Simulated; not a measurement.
# IrCl3 bilayer (AB) in a perpendicular field, part 2 of 4

Wanted: the out-of-plane response of the IrCl3 bilayer (AB). A positive field points along +c.

Plane-wave DFT, PBEsol-D3(BJ), built-in PAW.

So far. Step 2 (Relaxing the slab): The lattice constant a goes from 6.028 to 5.988 Å.

## (3) Single point, field 0, start network

A sawtooth potential applies the field, turning back in the middle of the vacuum. With the dipole correction the typed value is the field outside the slab. The induced dipole is small, so the SCF threshold is tight.

The cell differs from the one that the last finished run ended in (c 48.198 → 25.955 Å).

The input, input.yaml:

```yaml
crystal:
  lattice:
    - [5.9880242765, 0.0, 0.0]
    - [-2.9940121383, 5.1857811419, 0.0]
    - [0.0, 0.0, 25.9546625511]
  atoms:
    - { symbol: Cl, position: [0.6489061415, -0.0006868497, 0.3467585056] }
    - { symbol: Cl, position: [0.0006868497, 0.6495929912, 0.3467585056] }
    - { symbol: Cl, position: [0.3504070088, 0.3510938585, 0.3467585056] }
    - { symbol: Ir, position: [0.3333333333, 0.6666666667, 0.3964369896] }
    - { symbol: Ir, position: [0.6666666667, 0.3333333333, 0.3961327225] }
    - { symbol: Cl, position: [0.3483028682, 0.0010010409, 0.4451986047] }
    - { symbol: Cl, position: [-0.0010010409, 0.3473018272, 0.4451986047] }
    - { symbol: Cl, position: [0.6526981728, 0.6516971318, 0.4451986047] }
    - { symbol: Cl, position: [0.3183637985, 0.3323322924, 0.5548013953] }
    - { symbol: Cl, position: [0.6676677076, 0.9860315061, 0.5548013953] }
    - { symbol: Cl, position: [0.0139684939, 0.6816362015, 0.5548013953] }
    - { symbol: Ir, position: [0.0, 0.0, 0.6038672775] }
    - { symbol: Ir, position: [0.3333333333, 0.6666666667, 0.6035630104] }
    - { symbol: Cl, position: [0.0177605252, 0.3340201831, 0.6532414944] }
    - { symbol: Cl, position: [0.6659798169, 0.6837403421, 0.6532414944] }
    - { symbol: Cl, position: [0.3162596579, 0.9822394748, 0.6532414944] }
kpoints:
  mp_grid: { grid: [12, 12, 1] }
  band_path:
    path: [[0, 0, 0], [0.5, 0, 0], [0.33333333, 0.33333333, 0], [0, 0, 0]]
    npoints: 16
hamiltonian:
  xc: pbesol
  dispersion: d3bj
scf:
  occupations: { method: fermi_dirac, width: 0.05 }
  convergence: { dr2_threshold: 1.0e-10 }
efield:
  axis: 3
  dipole_correction: true
  ramp_position: 0.97
  ramp_width: 0.06
  amplitude: 0
output:
  dos: { projected: true, e_range: [-6, 5] }
  bader: true
  write_potential: true
  write_density: true
  volumetric_format: npy
  elf: true
```

Started as:

```sh
$ dft run input.yaml --threads 4 --pin off --max-ram 12288MiB --backend cpu --events-out ev --progress --plain --runs-dir out
```

Numbers of over 12 decimals in the logs are rounded to 6 here.

The program printed:

```text
[...]
Crystal: 16 atoms, lattice volume = 805.959 Å³
Basis set: ecut = 420 eV, 15717 PW (Γ)
Bands: 92, of which v1, the nominal top of the filled ones, is band 76 counted from 1 (75 counted from 0)
Symmetry: 3 space group operations
k-points: 26 of 144 (time reversal used)
[...]
SCF iter   1: F=—  HF=-59936.813183 eV  |F-HF|=—  |Δ(HF+E_count)|=         —  Δρ=3.47e-3  dr2=1.36e-1  ethr=1.77e-3  p=-0.000 e·Å  D=-1.66e-13 V/Å  ΔV_dip=0.00 eV  dr2_dipole=8.53e-9  V_vac-E_F(+/−)=5.20/5.20 eV  ⟨swp⟩=8.8  Hψ=11797  notcnv=0  defer=30
efield: sawtooth ramp at fractional position 0.9700 (set: `efield.ramp_position`, or a place that a band, a saddle search or an elastic batch's reference lends), width 0.0600; the density the first Hamiltonian is built on has a dipole p = -0.000 e·Å; the dipole correction subtracts the counter field D = -1.66e-13 V/Å, which shifts the + side's vacuum level by +0.00 eV against the − side's; the planar-averaged density in the ramp window peaks in size at 7.8e-6 e/Å³
[...]
SCF iter   2: F=—  HF=-59936.791365 eV  |F-HF|=—  |Δ(HF+E_count)|=   2.18e-2  Δρ=1.58e-3  dr2=2.10e-2  ethr=8.97e-5  p=0.000 e·Å  D=1.07e-5 V/Å  ΔV_dip=-0.00 eV  dr2_dipole=1.34e-8  V_vac-E_F(+/−)=5.07/5.07 eV  ⟨swp⟩=2.3  Hψ=3993  notcnv=0  defer=100
[...]
SCF iter  12: F=-59936.791575 eV  HF=-59936.791575 eV  |F-HF|=3.64e-11  |Δ(HF+E_count)|=  1.46e-11  Δρ=3.25e-8  dr2=1.18e-11  ethr=1.00e-12  p=-0.000 e·Å  D=-3.41e-8 V/Å  ΔV_dip=0.00 eV  dr2_dipole=1.67e-13  V_vac-E_F(+/−)=5.02/5.02 eV  ⟨swp⟩=2.0  Hψ=4472  notcnv=0
SCF 1 converged in 12 iterations: F = -59936.791575 eV  dr2 = 1.18e-11
[...]
NSCF: frozen V_eff on 49 k-points
efield: sawtooth ramp at fractional position 0.9700 (kept from the solve that this one continues, or follows in the run), width 0.0600; the density the first Hamiltonian is built on has a dipole p = -0.000 e·Å; the dipole correction subtracts the counter field D = -3.41e-8 V/Å, which shifts the + side's vacuum level by +0.00 eV against the − side's; the planar-averaged density in the ramp window peaks in size at 2.4e-6 e/Å³
WARN: The output density's exchange-correlation potential varies sharply where the density is thin. Do not read a vacuum level from v_tot or v_xc, or from such a field of the output density. On a cell that repeats whose density bears no net charge and no dipole along the vacuum's axis use v_es (v_loc + v_h of the components); under efield.dipole_correction with no amplitude use v_es + v_field, which holds any externa [...]
SCF converged after 12 iterations
Free energy (F): -59936.791575 eV
[...]
Internal energy: -59936.791575 eV  (E = F + TS)
E sigma→0 (E₀):  -59936.791575 eV
Fermi energy:    0.403773 eV
Dipole field:    D = 0.000000 V/Å  (p = 0.000001 e·Å, saw-weighted, corrected)
Work function:   Φ+ = 5.0216 eV   Φ− = 5.0216 eV
Levels:          The Fermi level and band energies are counted from a zero that moves with the ramp; work functions are not
[...]
--- Band table (eV; the first three rows and the last of 26) ---
  k-point 0: bands = [... 72 lower, -0.7951, -0.7951, -0.7418, -0.7418, 1.5086, 1.5086, 1.6630, 1.6630, ... 12 higher]
  k-point 1: bands = [... 72 lower, -0.8165, -0.8074, -0.7459, -0.7323, 1.5008, 1.5134, 1.6562, 1.6595, ... 12 higher]
  k-point 2: bands = [... 72 lower, -0.8353, -0.8175, -0.7671, -0.7115, 1.4815, 1.5241, 1.6313, 1.6446, ... 12 higher]
  k-point 25: bands = [... 72 lower, -0.7655, -0.7036, -0.7036, -0.6550, 1.4690, 1.4690, 1.5963, 1.7348, ... 12 higher]
--- Bader charges: 16 sites ---
  site symbol  charge [e]  shift [e]
     0     Cl     -0.3026     0.0043
     1     Cl     -0.3026     0.0043
     2     Cl     -0.3026     0.0044
     3     Ir      0.9041     0.0131
     4     Ir      0.9027     0.0131
     5     Cl     -0.2997     0.0044
     6     Cl     -0.2997     0.0044
     7     Cl     -0.2997     0.0044
     8     Cl     -0.2997     0.0044
     9     Cl     -0.2997     0.0044
    10     Cl     -0.2997     0.0044
    11     Ir      0.9027     0.0131
    12     Ir      0.9041     0.0131
    13     Cl     -0.3025     0.0043
    14     Cl     -0.3025     0.0043
    15     Cl     -0.3025     0.0044
  estimated error of the sums over rays = 3.8e-4 e
```

It took 3 min on 4 threads of Arm Neoverse V1, shared host; peak memory 3.6 GiB.

This step gave:

* gap on the k-mesh: 1.971 eV
* dipole along the normal: 1.07e-6 e·Å
* gap along the path: 1.975 eV
* smallest direct gap along the path: 1.975 eV
* ionisation energy, upper face: 5.999 eV
* electron affinity, upper face: 4.024 eV
* gap, the smaller of path and mesh: 1.971 eV

Running mean over a fixed 2.7 Å (it still follows the layers) of the planar mean; the ramp of the sawtooth is left out. Table of electron's electrostatic potential energy less the Fermi level by z:

z (Å), electron's electrostatic potential energy less the Fermi level (eV) and a bar from the least value:
```
      3.5       5.02 ##############################
      4.0       5.02 ##############################
      4.5       5.02 ##############################
      5.0       5.02 ##############################
      5.5       5.02 ##############################
      6.0       5.00 ##############################
      6.5       4.92 ##############################
      7.0       4.44 #############################
      7.5       2.78 #########################
      8.0       0.49 ###################
      8.5      -1.62 ##############
      9.0      -3.93 ########
      9.5      -6.00 ###
     10.0      -7.16 
     10.5      -7.23 
     11.0      -6.23 ###
     11.5      -4.29 #######
     12.0      -2.07 #############
     12.5      -0.58 ################
     13.0      -0.18 #################
     13.5      -0.66 ################
     14.0      -2.25 ############
     14.5      -4.49 #######
     15.0      -6.37 ##
     15.5      -7.26 
     16.0      -7.11 
     16.5      -5.84 ###
     17.0      -3.72 #########
     17.5      -1.43 ##############
     18.0       0.69 ###################
     18.5       2.97 #########################
     19.0       4.52 #############################
     19.5       4.93 ##############################
     20.0       5.00 ##############################
     20.5       5.02 ##############################
     21.0       5.02 ##############################
     21.5       5.02 ##############################
     22.0       5.02 ##############################
     22.5       5.02 ##############################
```

The density of states has structure finer than the step of the table below, so its rows give means over 0.25 eV, whole bins alone (the curve runs from -6 to 2.99 eV). Peaks (eV: height): -1.730: 42.5, -1.340: 50.9, -1.150: 69.3, 1.090: 46.6, 1.250: 53.1, 1.330: 60.4, 1.440: 44.4.

Density of states against energy, zero at the Fermi level of the run, which the smearing sets inside the gap; means over each step:

energy (eV), density of states (states/eV a cell) and a bar:
```
    -5.75       12.7 ###########
    -5.50        7.7 #######
    -5.25       15.0 #############
    -5.00       12.5 ###########
    -4.75       10.4 #########
    -4.50       14.2 #############
    -4.25       16.1 ##############
    -4.00       15.5 ##############
    -3.75       18.4 ################
    -3.50       18.7 #################
    -3.25       18.2 ################
    -3.00        6.3 ######
    -2.75        0.0 
    -2.50        0.0 
    -2.25       10.9 ##########
    -2.00        6.5 ######
    -1.75       24.1 #####################
    -1.50        9.1 ########
    -1.25       28.9 ##########################
    -1.00       15.0 #############
    -0.75        0.0 
    -0.50        0.0 
    -0.25        0.0 
     0.00        0.0 
     0.25        0.0 
     0.50        0.0 
     0.75        0.0 
     1.00       15.6 ##############
     1.25       33.7 ##############################
     1.50       16.2 ##############
     1.75        0.0
```

Projected DOS per atom over height of the atomic layer and energy from the Fermi level. Layers: Cl3 Ir2 Cl3 Cl3 Ir2 Cl3 from below.

Values in states/eV, 22 rows by 6 columns, each cell a mean:
```
0.00 0.00 0.00 0.00 0.00 0.00
0.00 0.00 0.00 0.00 0.00 0.00
0.00 0.00 0.00 0.00 0.00 0.00
0.44 1.45 0.45 0.45 1.45 0.44
1.00 3.48 1.00 1.00 3.48 1.00
0.02 0.07 0.02 0.02 0.07 0.02
0.00 0.00 0.00 0.00 0.00 0.00
0.00 0.00 0.00 0.00 0.00 0.00
0.00 0.00 0.00 0.00 0.00 0.00
0.18 1.08 0.27 0.27 1.08 0.18
0.66 3.55 0.61 0.61 3.55 0.66
0.57 3.15 0.52 0.52 3.15 0.57
0.14 1.92 0.14 0.14 1.92 0.14
0.00 0.12 0.00 0.00 0.12 0.00
0.31 0.02 0.29 0.29 0.02 0.31
1.35 0.38 1.31 1.31 0.38 1.35
1.30 0.60 1.28 1.28 0.60 1.30
1.25 0.48 1.21 1.21 0.48 1.25
0.80 0.50 0.79 0.79 0.50 0.80
0.82 0.69 0.84 0.84 0.69 0.82
0.71 0.62 0.70 0.70 0.62 0.71
0.87 0.68 0.91 0.91 0.68 0.87
```
Columns: height of the atomic layer (Å) from 9 to 17.0 (not evenly spaced); rows upwards: energy from the Fermi level (eV) from -5.96 to 2.95.

Electronic bands along the path, in eV, zero at the Fermi level of the run, which the smearing sets inside the gap:

```csv
point,band 73,band 74,band 75,band 76,band 77,band 78,band 79,band 80
Γ,-1.20,-1.20,-1.15,-1.15,1.10,1.10,1.26,1.26
halfway,-1.23,-1.21,-1.12,-1.08,1.05,1.14,1.15,1.22
M,-1.14,-1.13,-0.99,-0.98,1.00,1.08,1.19,1.21
halfway,-1.16,-1.15,-1.04,-1.02,1.02,1.07,1.24,1.26
K,-1.17,-1.11,-1.11,-1.06,1.07,1.07,1.19,1.33
halfway,-1.25,-1.16,-1.12,-1.09,1.02,1.10,1.15,1.27
Γ,-1.20,-1.20,-1.15,-1.15,1.10,1.10,1.26,1.26
```

Electrostatic potential energy in the ca plane at fractional y = 0.650, with atoms of Cl and Ir within 0.2 Å of it. With pseudopotentials it is smooth inside the atoms' cores, unlike the true potential.

Ten even steps from '0' (-56 eV) to '9' (5 eV), each cell a mean:
```
99999999999999999962015899999999962015999999
99999999999999999986457999999999985458999999
99999999999999999998889999988999998889999989
99999999999999999999999998645799999999998645
99999999999999999999999996201589999999996201
99999999999999999999999996100489999999995100
99999999999999999999999997312699999999987312
99999999999999999999998888767899999998888767
99999999999999999999986334789999999986335789
99999999999999999999972001589999999962001689
99999999999999999999971000489999999850000589
99999999999999999999972001589999999961001699
99999999999999999999886335799999999885335899
99999999999999999997667778999999997677788999
99999999999999999973126899999999973236899999
99999999999999999961004899999999951015899999
```
Columns run along c (16.0 Å, from fractional 0.06 to 0.68 of the cell; values clipped at the 3rd and 97th percentile), rows up along a (6.0 Å). Atoms in or near the plane, at fractional coordinates: Cl at (0.35, 0.00), Ir at (0.40, 0.33), Cl at (0.45, 0.65), Cl at (0.55, 0.01), Ir at (0.60, 0.33), Cl at (0.65, 0.67).

ELF in the ca plane at fractional y = 0.650, with atoms of Cl and Ir within 0.2 Å of it. It is the smooth field of the valence electrons, not physical close to the nuclei.

Ten even steps from '0' (0.00) to '9' (0.91), each cell a mean:
```
00000000000000136898679620000002899789610000
00000000000000014789898411122101589998410122
00000000000000001356774113676520157774113677
00000000000000000012221137988862012221037999
00000000000000000000000148868994000000158878
00000000000000000000000148737995000000158758
00000000000000000000001137878984000001148878
00000000000000000000112334888861000113335888
00000000000000000001124652344310000125642344
00000000000000000001236765431000001246765421
00000000000000000001257657631000001357557631
00000000000000000001235677531000001245676421
00000000000000001234442465321000134432465310
00000000000000014688885333210000478875333210
00000000000000136899888521100001799888421000
00000000000000137998458620000003898578610000
```
Columns run along c (16.0 Å, from fractional 0.06 to 0.68 of the cell), rows up along a (6.0 Å). Atoms in or near the plane, at fractional coordinates: Cl at (0.35, 0.00), Ir at (0.40, 0.33), Cl at (0.45, 0.65), Cl at (0.55, 0.01), Ir at (0.60, 0.33), Cl at (0.65, 0.67).

Valence density in the ca plane at fractional y = 0.650, with atoms of Cl and Ir within 0.2 Å of it. It is the smooth field of the valence electrons, not physical close to the nuclei.

Ten steps, logarithmic in the rise over the least value, from '0' (0.0 e/Å³) to '9' (8.9 e/Å³), each cell a mean:
```
00246566421100001256665311000000000000000000
00135554321111100235654211111000000000000000
00013333222333210123332212333210000000000000
00001111123555431001111123555421000000000000
00000001124656641000000124666531000000000000
00000001135645642000001135656641000000000000
00000111234666531000111234666531000000000000
00001123344555421001123344555320000000000000
00001235776433210001235775432110000000000000
00001247998632100001247998531100000000000000
00001248999742100001258999631000000000000000
00001247998632100001247998631000000000000000
00012345676421100012345776421000000000000000
00124554443221100134554443211000000000000000
00246665422111001245665322110000000000000000
01256456421100001356466421000000000000000000
```
Columns run along c (16.0 Å, from fractional 0.27 to 0.89 of the cell), rows up along a (6.0 Å). Atoms in or near the plane, at fractional coordinates: Cl at (0.35, 0.00), Ir at (0.40, 0.33), Cl at (0.45, 0.65), Cl at (0.55, 0.01), Ir at (0.60, 0.33), Cl at (0.65, 0.67).

The gap is 1.97 eV, with the valence edge 6.00 eV and the conduction edge 4.02 eV under the upper vacuum level. Spin-orbit coupling, left out in this run, matters for the bands of elements this heavy.

## (4) Single point, field 0.03 V/Å

input.yaml: that of step 3 with these lines changed.

```diff
@@ -38,6 +38,4 @@
   ramp_width: 0.06
-  amplitude: 0
+  amplitude: 0.03
 output:
-  dos: { projected: true, e_range: [-6, 5] }
-  bader: true
   write_potential: true
@@ -45,2 +43 @@
   volumetric_format: npy
-  elf: true
```

The program printed:

```text
[...]
Crystal: 16 atoms, lattice volume = 805.959 Å³
Basis set: ecut = 420 eV, 15717 PW (Γ)
Bands: 92, of which v1, the nominal top of the filled ones, is band 76 counted from 1 (75 counted from 0)
Symmetry: 3 space group operations
k-points: 26 of 144 (time reversal used)
[...]
k-point 0: bands = [... 72 lower, -0.8008, -0.8008, -0.7360, -0.7360, 1.5067, 1.5067, 1.6642, 1.6642, ... 12 higher]
  k-point 1: bands = [... 72 lower, -0.8210, -0.8117, -0.7414, -0.7280, 1.4989, 1.5114, 1.6572, 1.6607, ... 12 higher]
  k-point 2: bands = [... 72 lower, -0.8370, -0.8196, -0.7632, -0.7085, 1.4796, 1.5216, 1.6306, 1.6469, ... 12 higher]
  k-point 25: bands = [... 72 lower, -0.7683, -0.7199, -0.6869, -0.6522, 1.4634, 1.4720, 1.5939, 1.7343, ... 12 higher]
[key lines of the parts left out:]
SCF converged after 13 iterations
Free energy (F): -59936.792208 eV
Fermi energy:    0.403921 eV
Dipole field:    D = 0.009471 V/Å  (p = 0.042182 e·Å, saw-weighted, corrected)
```

Elapsed: 2.8 min, on 4 threads; peak memory 3 GiB; 11 min of CPU time.

The dipole is 0.0422 e·Å, and the gap 1.967 eV.

## (5) Single point, field -0.03 V/Å

input.yaml: that of step 4 with these lines changed.

```diff
@@ -38,3 +38,3 @@
   ramp_width: 0.06
-  amplitude: 0.03
+  amplitude: -0.03
 output:
```

The program printed:

```text
[...]
Crystal: 16 atoms, lattice volume = 805.959 Å³
Basis set: ecut = 420 eV, 15717 PW (Γ)
Bands: 92, of which v1, the nominal top of the filled ones, is band 76 counted from 1 (75 counted from 0)
Symmetry: 3 space group operations
k-points: 26 of 144 (time reversal used)
[...]
k-point 0: bands = [... 72 lower, -0.8008, -0.8008, -0.7360, -0.7360, 1.5067, 1.5067, 1.6642, 1.6642, ... 12 higher]
  k-point 1: bands = [... 72 lower, -0.8210, -0.8117, -0.7414, -0.7280, 1.4989, 1.5114, 1.6572, 1.6607, ... 12 higher]
  k-point 2: bands = [... 72 lower, -0.8370, -0.8196, -0.7632, -0.7085, 1.4796, 1.5216, 1.6306, 1.6469, ... 12 higher]
  k-point 25: bands = [... 72 lower, -0.7683, -0.7199, -0.6869, -0.6522, 1.4634, 1.4720, 1.5939, 1.7343, ... 12 higher]
[key lines of the parts left out:]
SCF converged after 13 iterations
Free energy (F): -59936.792208 eV
Fermi energy:    0.403921 eV
Dipole field:    D = -0.009471 V/Å  (p = -0.042182 e·Å, saw-weighted, corrected)
```

Run time: 2.7 min. Hardware: 4 threads; peak memory 3 GiB.

The dipole is -0.0422 e·Å, and the gap 1.967 eV.

## (6) Single point, field 0.15 V/Å

input.yaml: that of step 5 with these lines changed.

```diff
@@ -36,5 +36,5 @@
   dipole_correction: true
-  ramp_position: 0.97
-  ramp_width: 0.06
-  amplitude: -0.03
+  ramp_position: 0.9507
+  ramp_width: 0.0986
+  amplitude: 0.15
 output:
```

The program printed:

```text
[...]
Crystal: 16 atoms, lattice volume = 805.959 Å³
Basis set: ecut = 420 eV, 15717 PW (Γ)
Bands: 92, of which v1, the nominal top of the filled ones, is band 76 counted from 1 (75 counted from 0)
Symmetry: 3 space group operations
k-points: 26 of 144 (time reversal used)
[...]
k-point 0: bands = [... 72 lower, -0.8639, -0.8639, -0.6731, -0.6731, 1.4686, 1.4686, 1.6789, 1.6789, ... 12 higher]
  k-point 1: bands = [... 72 lower, -0.8784, -0.8687, -0.6829, -0.6707, 1.4611, 1.4721, 1.6640, 1.6749, ... 12 higher]
  k-point 2: bands = [... 72 lower, -0.8763, -0.8077, -0.7082, -0.6595, 1.4424, 1.4766, 1.6087, 1.6669, ... 12 higher]
  k-point 25: bands = [... 72 lower, -0.8134, -0.7764, -0.6179, -0.6052, 1.4223, 1.4584, 1.5495, 1.7312, ... 12 higher]
[key lines of the parts left out:]
SCF converged after 14 iterations
Free energy (F): -59936.807395 eV
Fermi energy:    0.405803 eV
Dipole field:    D = 0.047365 V/Å  (p = 0.210966 e·Å, saw-weighted, corrected)
```

Wall time 2.8 min (4 threads); peak memory 3 GiB; 11 min of CPU time.

The dipole is 0.211 e·Å, and the gap 1.884 eV.

## (7) Single point, field 0.25 V/Å

input.yaml: that of step 6 with these lines changed.

```diff
@@ -38,3 +38,3 @@
   ramp_width: 0.0986
-  amplitude: 0.15
+  amplitude: 0.25
 output:
```

The program printed:

```text
[...]
Crystal: 16 atoms, lattice volume = 805.959 Å³
Basis set: ecut = 420 eV, 15717 PW (Γ)
Bands: 92, of which v1, the nominal top of the filled ones, is band 76 counted from 1 (75 counted from 0)
Symmetry: 3 space group operations
k-points: 26 of 144 (time reversal used)
[...]
k-point 0: bands = [... 72 lower, -0.9223, -0.8854, -0.6143, -0.6143, 1.4181, 1.4181, 1.6643, 1.6643, ... 12 higher]
  k-point 1: bands = [... 72 lower, -0.9264, -0.8517, -0.6251, -0.6132, 1.4107, 1.4207, 1.6343, 1.6601, ... 12 higher]
  k-point 2: bands = [... 72 lower, -0.9307, -0.7636, -0.6513, -0.6046, 1.3925, 1.4217, 1.5602, 1.6490, ... 12 higher]
  k-point 25: bands = [... 72 lower, -0.8619, -0.7941, -0.5596, -0.5516, 1.3738, 1.4222, 1.4948, 1.6883, ... 12 higher]
[key lines of the parts left out:]
SCF converged after 14 iterations
Free energy (F): -59936.835531 eV
Fermi energy:    0.406280 eV
Dipole field:    D = 0.078982 V/Å  (p = 0.351789 e·Å, saw-weighted, corrected)
```

Elapsed: 2.9 min, on 4 threads; peak memory 3 GiB.

The dipole is 0.352 e·Å, and the gap 1.781 eV.

(Part 2 of 4 ends here.)

[Logs are printed without paths, hosts, clocks, repeated set-up lines and the standing remarks that a program may print on its own settings, such as how far it seeks lower states.]

[Hosts, paths, dates, database ids (printed as entryN), source tags and the programs' standing remarks are cut or masked in the printed files.]

[Maps of the electrostatic potential energy from the program leave out the sawtooth potential of an applied field or a dipole correction, so their vacuum need not be flat; planar profiles and work functions include it.]
